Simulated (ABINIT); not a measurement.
# A GW chain in ABINIT: CdWO4 (P2/c), part 2 of 3

Aim: the G0W0 gap of CdWO4 (P2/c) on LDA, step by step.

ABINIT 10.8.3; LDA and many-body steps on it, plane waves. Known limits of the many-body steps: not at the basis limit; d shell near the gap, gap tends to lie low; no spin-orbit coupling; coarse k mesh.

So far. Step 2 (Ground state): The gap is indirect, with the least direct gap 0.003 eV higher.

## 3. Bands along the symmetry lines

Level of this step: DFT, LDA, plane waves, norm-conserving pseudopotentials (ABINIT).

The cheap functional maps the bands first; the places of the edges decide which points the dearer methods must see.

run.abi reads:

```
acell 3*1.0 Angstrom
rprim 
  5.040000000000 -0.000000000000 0.000000000000
  -0.000000000000 5.870100000000 -0.000000000000
  -0.130957318200 -0.000000000000 5.082413107100
ntypat 3
znucl 48 74 8
natom 12
typat 1 1 2 2 3 3 3 3 3 3 3 3
xred 
  0.500000000000 0.697290000000 0.250000000000
  0.500000000000 0.302710000000 0.750000000000
  0.000000000000 0.178550000000 0.250000000000
  0.000000000000 0.821450000000 0.750000000000
  0.201800000000 0.095500000000 0.950400000000
  0.798200000000 0.095500000000 0.549600000000
  0.798200000000 0.904500000000 0.049600000000
  0.201800000000 0.904500000000 0.450400000000
  0.242000000000 0.370300000000 0.383900000000
  0.758000000000 0.370300000000 0.116100000000
  0.758000000000 0.629700000000 0.616100000000
  0.242000000000 0.629700000000 0.883900000000
pp_dirpath "pseudos"
pseudos "Cd.upf, W.upf, O.upf"
ecut 47
iscf -2
irdden 1
kptopt 0
nkpt 31
kpt 
  0.00000000 0.00000000 0.00000000
  0.00000000 0.16666667 0.00000000
  0.00000000 0.33333333 0.00000000
  0.00000000 0.50000000 0.00000000
  0.00000000 0.50000000 0.16666667
  0.00000000 0.50000000 0.33333333
  0.00000000 0.50000000 0.50000000
  0.00000000 0.33333333 0.50000000
  0.00000000 0.16666667 0.50000000
  0.00000000 0.00000000 0.50000000
  0.00000000 0.00000000 0.33333333
  0.00000000 0.00000000 0.16666667
  0.00000000 0.00000000 0.00000000
  -0.16666667 0.00000000 0.16666667
  -0.33333333 0.00000000 0.33333333
  -0.50000000 0.00000000 0.50000000
  -0.50000000 0.16666667 0.50000000
  -0.50000000 0.33333333 0.50000000
  -0.50000000 0.50000000 0.50000000
  -0.33333333 0.50000000 0.33333333
  -0.16666667 0.50000000 0.16666667
  0.00000000 0.50000000 0.00000000
  -0.16666667 0.50000000 0.00000000
  -0.33333333 0.50000000 0.00000000
  -0.50000000 0.50000000 0.00000000
  -0.50000000 0.33333333 0.00000000
  -0.50000000 0.16666667 0.00000000
  -0.50000000 0.00000000 0.00000000
  -0.33333333 0.00000000 0.00000000
  -0.16666667 0.00000000 0.00000000
  0.00000000 0.00000000 0.00000000
istwfk *1
nband 65
nbdbuf 2
tolwfr 1e-08
nstep 40
prtwf 0
prtvol 0
indata_prefix "in"
outdata_prefix "out"
tmpdata_prefix "tmp"
```

On the command line:

```sh
OMP_NUM_THREADS=1 mpirun -n 4 abinit run.abi > log
```

Numbers of over 12 decimals in the logs are rounded to 6 here.

What it wrote:

```text
.Version 10.8.3 of ABINIT. v10.8.2 released Aug 2026.

 Symmetries : space group P2/c (# 13); Bravais mP (primitive monocl.)
[... echo of the input left out ...]
== DATASET  1 ==================================================================
-   mpi_nproc: 4, omp_nthreads: 1 (-1 if OMP is not activated)

--- !DatasetInfo
iteration_state: {dtset: 1, }
dimensions: {natom: 12, nkpt: 31, mband: 65, nsppol: 1, nspinor: 1, nspden: 1, mpw: 15656, }
cutoff_energies: {ecut:  47.0, pawecutdg:  -1.0, }
electrons: {nelect:   1.16000000E+02, charge:   0.00000000E+00, occopt:   1.00000000E+00, tsmear:   1.00000000E-02, }

 Real(R)+Recip(G) space primitive vectors, cartesian coordinates (Bohr,Bohr^-1):
 R(1)=  9.5242197  0.0000000  0.0000000  G(1)=  0.1049955  0.0000000  0.0027054
 R(2)=  0.0000000 11.0928813  0.0000000  G(2)=  0.0000000  0.0901479  0.0000000
 R(3)= -0.2474735  0.0000000  9.6043688  G(3)=  0.0000000  0.0000000  0.1041193
 Unit cell volume ucvol=  1.0147115E+03 bohr^3
 Angles (23,13,12)=  9.00000000E+01  9.14760000E+01  9.00000000E+01 degrees

 getcut: wavevector=  0.0000  0.0000  0.0000  ngfft=  60  72  60
         ecut(hartree)=     47.000   => boxcut(ratio)=   2.02366

--- Pseudopotential description ------------------------------------------------
- Cd Generated using ONCVPSP code by D. R. Hamann
- 48.00000  20.00000  180309                  znucl, zion, pspdat
12 -1012 2 -1 1336                            pspcod,pspxc,lmax,lloc,mmax
     nproj     2     2     2     0
  pspatm : epsatm=   23.37058476
         --- l  ekb(1:nproj) -->
             0   94.865817    3.943170
             1    8.821348    1.309255
             2    2.251838   -0.763126
 pspatm: atomic psp has been read  and splines computed

- W Generated using ONCVPSP code by D. R. Hamann
- 74.00000  14.00000  180309                  znucl, zion, pspdat
12 -1012 3 -1 1380                            pspcod,pspxc,lmax,lloc,mmax
     nproj     2     2     2     2
  pspatm : epsatm=   11.27607432
         --- l  ekb(1:nproj) -->
[...]
pspatm: atomic psp has been read  and splines computed

- O Generated using ONCVPSP code by D. R. Hamann
-  8.00000   6.00000  201201                  znucl, zion, pspdat
12 -1012 2 -1 926                             pspcod,pspxc,lmax,lloc,mmax
     nproj     2     2     1     0
  pspatm : epsatm=    6.27558587
         --- l  ekb(1:nproj) -->
[...]
2   -1.033686
 pspatm: atomic psp has been read  and splines computed

--------------------------------------------------------------------------------

================================================================================
 prteigrs : about to open file out_EIG
 Non-SCF case, kpt    1 (  0.00000  0.00000  0.00000), residuals and eigenvalues=
  3.89E-09  2.02E-09  7.85E-09  7.19E-09  6.17E-09  6.32E-09  6.69E-09  8.06E-09
[...]
1.7973E-01  1.8398E-01  1.9172E-01  1.9336E-01  3.2722E-01  3.4376E-01
  3.4414E-01  3.4954E-01  3.5155E-01  3.8631E-01  3.8951E-01

--- !ResultsGS
iteration_state: {dtset: 1, }
comment   : Summary of ground state results
lattice_vectors:
- [  9.5242197,  -0.0000000,   0.0000000, ]
- [ -0.0000000,  11.0928813,  -0.0000000, ]
- [ -0.2474735,  -0.0000000,   9.6043688, ]
lattice_lengths: [   9.52422,   11.09288,    9.60756, ]
lattice_angles: [ 90.000,  91.476,  90.000, ] # degrees, (23, 13, 12)
lattice_volume:   1.0147115E+03
convergence: {deltae:  0.000E+00, res2:  0.000E+00, residm:  9.976E-09, diffor:  0.000E+00, }
etotal    :  -6.34683879E+02
entropy   :   0.00000000E+00
fermie    :   2.03085557E-01
cartesian_stress_tensor: null
pressure_GPa: null
xred      :
- [  5.0000E-01,   6.9729E-01,   2.5000E-01, Cd]
- [  5.0000E-01,   3.0271E-01,   7.5000E-01, Cd]
- [  2.7839E-19,   1.7855E-01,   2.5000E-01,  W]
- [  8.3516E-19,   8.2145E-01,   7.5000E-01,  W]
- [  2.0180E-01,   9.5500E-02,   9.5040E-01,  O]
- [  7.9820E-01,   9.5500E-02,   5.4960E-01,  O]
- [  7.9820E-01,   9.0450E-01,   4.9600E-02,  O]
[...]
- [  7.5800E-01,   6.2970E-01,   6.1610E-01,  O]
- [  2.4200E-01,   6.2970E-01,   8.8390E-01,  O]
cartesian_forces: null
force_length_stats: {min: null, max: null, mean: null, }

 Integrated electronic density in atomic spheres:
 ------------------------------------------------
 Atom  Sphere_radius  Integrated_density
[...]
================================================================================

 ----iterations are completed or convergence reached----

 Mean square residual over all n,k,spin=   54.474E-10; max=  99.756E-10
 reduced coordinates (array xred) for   12 atoms
[...]
0.758000000000      0.629700000000      0.616100000000
       0.242000000000      0.629700000000      0.883900000000

 cartesian coordinates (angstrom) at end:
    1      2.487261     4.093162     1.270603
    2      2.421782     1.776938     3.811810
    3     -0.032739     1.048106     1.270603
[...]
11      3.739637     3.696402     3.131275
   12      1.103927     3.696402     4.492345
 length scales=  1.889726125908  1.889726125908  1.889726125908 bohr
              =  1.000000000000  1.000000000000  1.000000000000 angstroms
 prteigrs : about to open file out_EIG
 Eigenvalues (hartree) for nkpt=  31  k points:
 kpt#   1, nband= 65, wtk=  1.00000, kpt=  0.0000  0.0000  0.0000 (reduced coord)
[...]
kpt#   2, nband= 65, wtk=  1.00000, kpt=  0.0000  0.1667  0.0000 (reduced coord)
[...]
kpt#   3, nband= 65, wtk=  1.00000, kpt=  0.0000  0.3333  0.0000 (reduced coord)
[...]
kpt#  30, nband= 65, wtk=  1.00000, kpt= -0.1667  0.0000  0.0000 (reduced coord)
[...]
0.38683
 kpt#  31, nband= 65, wtk=  1.00000, kpt=  0.0000  0.0000  0.0000 (reduced coord)
[...]
0.13860    0.14041    0.14880    0.15106    0.16682    0.17220    0.17973    0.18398
   0.19172    0.19336    0.32722    0.34376    0.34414    0.34954    0.35155    0.38631
   0.38951

== END DATASET(S) ==============================================================
================================================================================

 -outvars: echo values of variables after computation  --------
            nband          65
             nkpt          31
          spgroup          13
 [... the other variables as echoed above ...]

 Calculation completed.
```

Wall time 7.9 min (4 MPI ranks of Arm Neoverse V1, shared host); peak memory 0.88 GiB.

Numbers from this step:

* gap: 2.982 eV
* k of the valence top: 0, 0.5, 0
* k of the conduction bottom: 0, 0.5, 0.1667
* least direct gap: 2.998 eV

The gap is 2.982 eV, −0.013 eV from the run before at this level.

The electronic bands at the labelled points (eV, zero at the top of the highest filled band):

```csv
point,band 55,band 56,band 57,band 58,band 59,band 60,band 61,band 62
Γ,-0.63,-0.52,-0.31,-0.26,3.38,3.83,3.84,3.99
Z,-0.80,-0.69,-0.57,0.00,3.00,3.89,3.89,4.21
D,-0.64,-0.64,-0.13,-0.13,3.39,3.39,4.08,4.08
B,-0.55,-0.55,-0.12,-0.12,3.42,3.42,3.90,3.90
Γ,-0.63,-0.52,-0.31,-0.26,3.38,3.83,3.84,3.99
A,-0.45,-0.45,-0.21,-0.21,3.60,3.60,4.22,4.22
E,-0.84,-0.84,-0.44,-0.44,3.71,3.71,3.95,3.95
Z,-0.80,-0.69,-0.57,0.00,3.00,3.89,3.89,4.21
C2,-0.73,-0.58,-0.57,-0.39,3.42,3.90,3.94,4.14
Y2,-0.52,-0.25,-0.25,-0.21,3.62,3.79,3.82,4.07
Γ,-0.63,-0.52,-0.31,-0.26,3.38,3.83,3.84,3.99
```

## 4. Empty states on the mesh, 2×2×2 mesh, 151 bands

The sums over transitions need many empty states on a uniform mesh; this step solves for them.

run.abi reads:

```
acell 3*1.0 Angstrom
rprim 
  5.040000000000 -0.000000000000 0.000000000000
  -0.000000000000 5.870100000000 -0.000000000000
  -0.130957318200 -0.000000000000 5.082413107100
ntypat 3
znucl 48 74 8
natom 12
typat 1 1 2 2 3 3 3 3 3 3 3 3
xred 
  0.500000000000 0.697290000000 0.250000000000
  0.500000000000 0.302710000000 0.750000000000
  0.000000000000 0.178550000000 0.250000000000
  0.000000000000 0.821450000000 0.750000000000
  0.201800000000 0.095500000000 0.950400000000
  0.798200000000 0.095500000000 0.549600000000
  0.798200000000 0.904500000000 0.049600000000
  0.201800000000 0.904500000000 0.450400000000
  0.242000000000 0.370300000000 0.383900000000
  0.758000000000 0.370300000000 0.116100000000
  0.758000000000 0.629700000000 0.616100000000
  0.242000000000 0.629700000000 0.883900000000
pp_dirpath "pseudos"
pseudos "Cd.upf, W.upf, O.upf"
ecut 47
ngkpt 2 2 2
nshiftk 1
shiftk 0 0 0
kptopt 1
chksymbreak 0
iscf -2
irdden 1
istwfk *1
nband 151
nbdbuf 12
tolwfr 1e-09
nstep 60
prtvol 0
indata_prefix "in"
outdata_prefix "out"
tmpdata_prefix "tmp"
```

What it wrote:

```text
.Version 10.8.3 of ABINIT. v10.8.2 released Aug 2026.

 Symmetries : space group P2/c (# 13); Bravais mP (primitive monocl.)
[... echo of the input left out ...]
== DATASET  1 ==================================================================
-   mpi_nproc: 4, omp_nthreads: 1 (-1 if OMP is not activated)

--- !DatasetInfo
iteration_state: {dtset: 1, }
dimensions: {natom: 12, nkpt: 8, mband: 151, nsppol: 1, nspinor: 1, nspden: 1, mpw: 15656, }
cutoff_energies: {ecut:  47.0, pawecutdg:  -1.0, }
electrons: {nelect:   1.16000000E+02, charge:   0.00000000E+00, occopt:   1.00000000E+00, tsmear:   1.00000000E-02, }

 Real(R)+Recip(G) space primitive vectors, cartesian coordinates (Bohr,Bohr^-1):
 R(1)=  9.5242197  0.0000000  0.0000000  G(1)=  0.1049955  0.0000000  0.0027054
 R(2)=  0.0000000 11.0928813  0.0000000  G(2)=  0.0000000  0.0901479  0.0000000
 R(3)= -0.2474735  0.0000000  9.6043688  G(3)=  0.0000000  0.0000000  0.1041193
 Unit cell volume ucvol=  1.0147115E+03 bohr^3
 Angles (23,13,12)=  9.00000000E+01  9.14760000E+01  9.00000000E+01 degrees

 getcut: wavevector=  0.0000  0.0000  0.0000  ngfft=  60  72  60
         ecut(hartree)=     47.000   => boxcut(ratio)=   2.02366

--- Pseudopotential description ------------------------------------------------
- Cd Generated using ONCVPSP code by D. R. Hamann
- 48.00000  20.00000  180309                  znucl, zion, pspdat
12 -1012 2 -1 1336                            pspcod,pspxc,lmax,lloc,mmax
     nproj     2     2     2     0
  pspatm : epsatm=   23.37058476
         --- l  ekb(1:nproj) -->
             0   94.865817    3.943170
             1    8.821348    1.309255
             2    2.251838   -0.763126
 pspatm: atomic psp has been read  and splines computed

- W Generated using ONCVPSP code by D. R. Hamann
- 74.00000  14.00000  180309                  znucl, zion, pspdat
12 -1012 3 -1 1380                            pspcod,pspxc,lmax,lloc,mmax
     nproj     2     2     2     2
  pspatm : epsatm=   11.27607432
         --- l  ekb(1:nproj) -->
[...]
pspatm: atomic psp has been read  and splines computed

- O Generated using ONCVPSP code by D. R. Hamann
-  8.00000   6.00000  201201                  znucl, zion, pspdat
12 -1012 2 -1 926                             pspcod,pspxc,lmax,lloc,mmax
     nproj     2     2     1     0
  pspatm : epsatm=    6.27558587
         --- l  ekb(1:nproj) -->
[...]
2   -1.033686
 pspatm: atomic psp has been read  and splines computed

--------------------------------------------------------------------------------

================================================================================
 prteigrs : about to open file out_EIG
 Non-SCF case, kpt    1 (  0.00000  0.00000  0.00000), residuals and eigenvalues=
  9.55E-10  2.26E-10  7.14E-10  9.39E-10  2.34E-10  3.80E-10  5.25E-10  2.31E-10
[...]
-3.4520E+00 -3.4520E+00 -2.5185E+00 -2.5183E+00 -2.0260E+00 -2.0259E+00
 -2.0256E+00 -2.0255E+00 -2.0245E+00 -2.0245E+00 -1.2093E+00 -1.2083E+00
 -1.2080E+00 -1.2051E+00 -1.2051E+00 -1.2025E+00 -4.4845E-01 -4.0537E-01
[...]
1.4817E+00  1.4818E+00  1.5000E+00  1.5103E+00  1.5122E+00  1.5261E+00
  1.5333E+00  1.5337E+00  1.5455E+00  1.5518E+00  1.5739E+00  1.5809E+00
  1.5875E+00
 prteigrs : prtvol=0 or 1, do not print more k-points.

--- !ResultsGS
iteration_state: {dtset: 1, }
comment   : Summary of ground state results
lattice_vectors:
- [  9.5242197,  -0.0000000,   0.0000000, ]
- [ -0.0000000,  11.0928813,  -0.0000000, ]
- [ -0.2474735,  -0.0000000,   9.6043688, ]
lattice_lengths: [   9.52422,   11.09288,    9.60756, ]
lattice_angles: [ 90.000,  91.476,  90.000, ] # degrees, (23, 13, 12)
lattice_volume:   1.0147115E+03
convergence: {deltae:  0.000E+00, res2:  0.000E+00, residm:  9.993E-10, diffor:  0.000E+00, }
etotal    :  -6.34683879E+02
entropy   :   0.00000000E+00
fermie    :   2.03085557E-01
cartesian_stress_tensor: null
pressure_GPa: null
xred      :
- [  5.0000E-01,   6.9729E-01,   2.5000E-01, Cd]
- [  5.0000E-01,   3.0271E-01,   7.5000E-01, Cd]
- [  2.7839E-19,   1.7855E-01,   2.5000E-01,  W]
- [  8.3516E-19,   8.2145E-01,   7.5000E-01,  W]
- [  2.0180E-01,   9.5500E-02,   9.5040E-01,  O]
- [  7.9820E-01,   9.5500E-02,   5.4960E-01,  O]
- [  7.9820E-01,   9.0450E-01,   4.9600E-02,  O]
[...]
- [  7.5800E-01,   6.2970E-01,   6.1610E-01,  O]
- [  2.4200E-01,   6.2970E-01,   8.8390E-01,  O]
cartesian_forces: null
force_length_stats: {min: null, max: null, mean: null, }

 Integrated electronic density in atomic spheres:
 ------------------------------------------------
 Atom  Sphere_radius  Integrated_density
[...]
================================================================================

 ----iterations are completed or convergence reached----

 Mean square residual over all n,k,spin=   48.286E-11; max=  99.929E-11
 reduced coordinates (array xred) for   12 atoms
[...]
0.758000000000      0.629700000000      0.616100000000
       0.242000000000      0.629700000000      0.883900000000

 cartesian coordinates (angstrom) at end:
    1      2.487261     4.093162     1.270603
    2      2.421782     1.776938     3.811810
    3     -0.032739     1.048106     1.270603
[...]
11      3.739637     3.696402     3.131275
   12      1.103927     3.696402     4.492345
 length scales=  1.889726125908  1.889726125908  1.889726125908 bohr
              =  1.000000000000  1.000000000000  1.000000000000 angstroms
 prteigrs : about to open file out_EIG
 Eigenvalues (hartree) for nkpt=   8  k points:
 kpt#   1, nband=151, wtk=  0.12500, kpt=  0.0000  0.0000  0.0000 (reduced coord)
[...]
1.37928    1.38422    1.40429    1.40715    1.40802    1.42269    1.43313    1.44652
   1.46061    1.48041    1.48170    1.48181    1.50001    1.51033    1.51223    1.52608
   1.53332    1.53365    1.54552    1.55180    1.57388    1.58085    1.58750
 prteigrs : prtvol=0 or 1, do not print more k-points.

== END DATASET(S) ==============================================================
================================================================================

 -outvars: echo values of variables after computation  --------
            nband         151
             nkpt           8
          spgroup          13
 [... the other variables as echoed above ...]

 Calculation completed.
```

Elapsed: 5.5 min, on 4 MPI ranks; peak memory 0.67 GiB; 22 min of CPU time.

This step gave:

```
gap                                                           : 2.998 eV
k of the valence top                                          : 0, 0.5, 0
k of the conduction bottom                                    : 0, 0.5, 0
least direct gap                                              : 2.998 eV
k points computed                                             : 8
lowest point of the top converged band, above the valence top : 34.19 eV
```

On this mesh the gap is 2.998 eV.

## 5. Screening, 2×2×2 mesh, 139 bands, screening to 89.8 eV

The RPA dielectric matrix is built and inverted for each q.

This step: RPA screening on LDA, plane waves, norm-conserving pseudopotentials.

Edit run.abi of step 4 so:

```diff
@@ -30,10 +30,11 @@
 chksymbreak 0
-iscf -2
-irdden 1
 istwfk *1
-nband 151
-nbdbuf 12
-tolwfr 1e-09
-nstep 60
-prtvol 0
+occopt 1
+irdwfk 1
+optdriver 3
+nband 139
+ecuteps 3.3
+inclvkb 2
+awtr 1
+symchi 1
 indata_prefix "in"
```

What it wrote:

```text
.Version 10.8.3 of ABINIT. v10.8.2 released Aug 2026.

 Symmetries : space group P2/c (# 13); Bravais mP (primitive monocl.)
[... echo of the input left out ...]
== DATASET  1 ==================================================================
-   mpi_nproc: 4, omp_nthreads: 1 (-1 if OMP is not activated)

--- !DatasetInfo
iteration_state: {dtset: 1, }
dimensions: {natom: 12, nkpt: 8, mband: 139, nsppol: 1, nspinor: 1, nspden: 1, mpw: 15656, }
cutoff_energies: {ecut:  47.0, pawecutdg:  -1.0, }
electrons: {nelect:   1.16000000E+02, charge:   0.00000000E+00, occopt:   1.00000000E+00, tsmear:   1.00000000E-02, }

 SCREENING: Calculation of the susceptibility and dielectric matrices

 Based on a program developped by R.W. Godby, V. Olevano, G. Onida, and L. Reining.
 Incorporated in ABINIT by V. Olevano, G.-M. Rignanese, and M. Torrent.
.Using double precision arithmetic ; gwpc =  8

[... cell and pseudopotentials left out ...]
--------------------------------------------------------------------------------

 ==== K-mesh for the wavefunctions ====
 Number of points in the irreducible wedge :     8
[... list of points left out ...]
 Together with  4 symmetry operations and time-reversal symmetry
 yields     8 points in the full Brillouin Zone.

 ==== Q-mesh for the screening function ====
 Number of points in the irreducible wedge :     8
[... list of points left out ...]
 Together with  4 symmetry operations and time-reversal symmetry
 yields     8 points in the full Brillouin Zone.

 setmesh: FFT mesh size selected  =    40x   45x   40
          total number of points  =        72000

 vcoul_init : cutoff-mode = AUXILIARY_FUNCTION
 q-points for optical limit:   1
     1)      0.000010    0.000020    0.000030

- screening: taking advantage of time-reversal symmetry
- Maximum band index for partially occupied states nbvw = 58
- Remaining bands to be divided among processors   nbcw = 81
- Number of bands treated by each node ~20

 Number of electrons calculated from density =  116.0000; Expected =  116.0000
 average of density, n =  0.114318
 r_s =    1.2782
 omega_plasma =   32.6147 [eV]

 calculating chi0 at frequencies [eV] :
  1    0.000000E+00    0.000000E+00
  2    0.000000E+00    3.261469E+01

--------------------------------------------------------------------------------
  q-point number  1        q = ( 0.000000, 0.000000, 0.000000) [r.l.u.]
--------------------------------------------------------------------------------
[... chi0 elements left out ...]
 For q-point:  0.000010 0.000020 0.000030
  dielectric constant =   5.0433
  dielectric constant without local fields =   5.6400

  Average fulfillment of the sum rule on Im[epsilon] for q-point    1 :     36.28  [%]
[... wings left out ...]
  q-point number  2        q = ( 0.500000, 0.000000, 0.000000) [r.l.u.]
--------------------------------------------------------------------------------
[... chi0 elements left out ...]
  Average fulfillment of the sum rule on Im[epsilon] for q-point    2 :     42.62  [%]

 [... 6 further q-points ...]
```

Wall time 6 min (4 MPI ranks); peak memory 5 GiB.

This step gave:

```
ε∞ with local fields, on this mesh, along the program's q direction : 5.043
the same without local fields                                       : 5.64
plasma frequency                                                    : 32.61 eV
plane waves in the screening matrix                                 : 277
```

Local fields lower ε∞ by 11 %. On a Γ-centred mesh this coarse the value itself is usually too large, while a short band sum pulls it down.

(Continued in part 3 of 3.)

[Paths, hosts, dates, memory and timing lines, banners, echoed tables and standing remarks are left out of the program output.]

[Logs are printed without paths, hosts, clocks, repeated set-up lines and the standing remarks that a program may print on its own settings, such as how far it seeks lower states.]

[Runs of the session that timed out or met a known fault of the program may be left out.]

[Hosts, paths, dates, database ids (printed as entryN), source tags and the programs' standing remarks are cut or masked in the printed files.]

[G0W0 gaps are taken among the corrected bands and points alone; a level outside them can change the order at an edge.]

[Where the unnamed code stands beside ABINIT at settings called matched, ABINIT's density can come from a denser mesh and the files from another edition; pairs whose starting gaps differed by over 0.03 eV were left out, so agreement reads better than it is.]
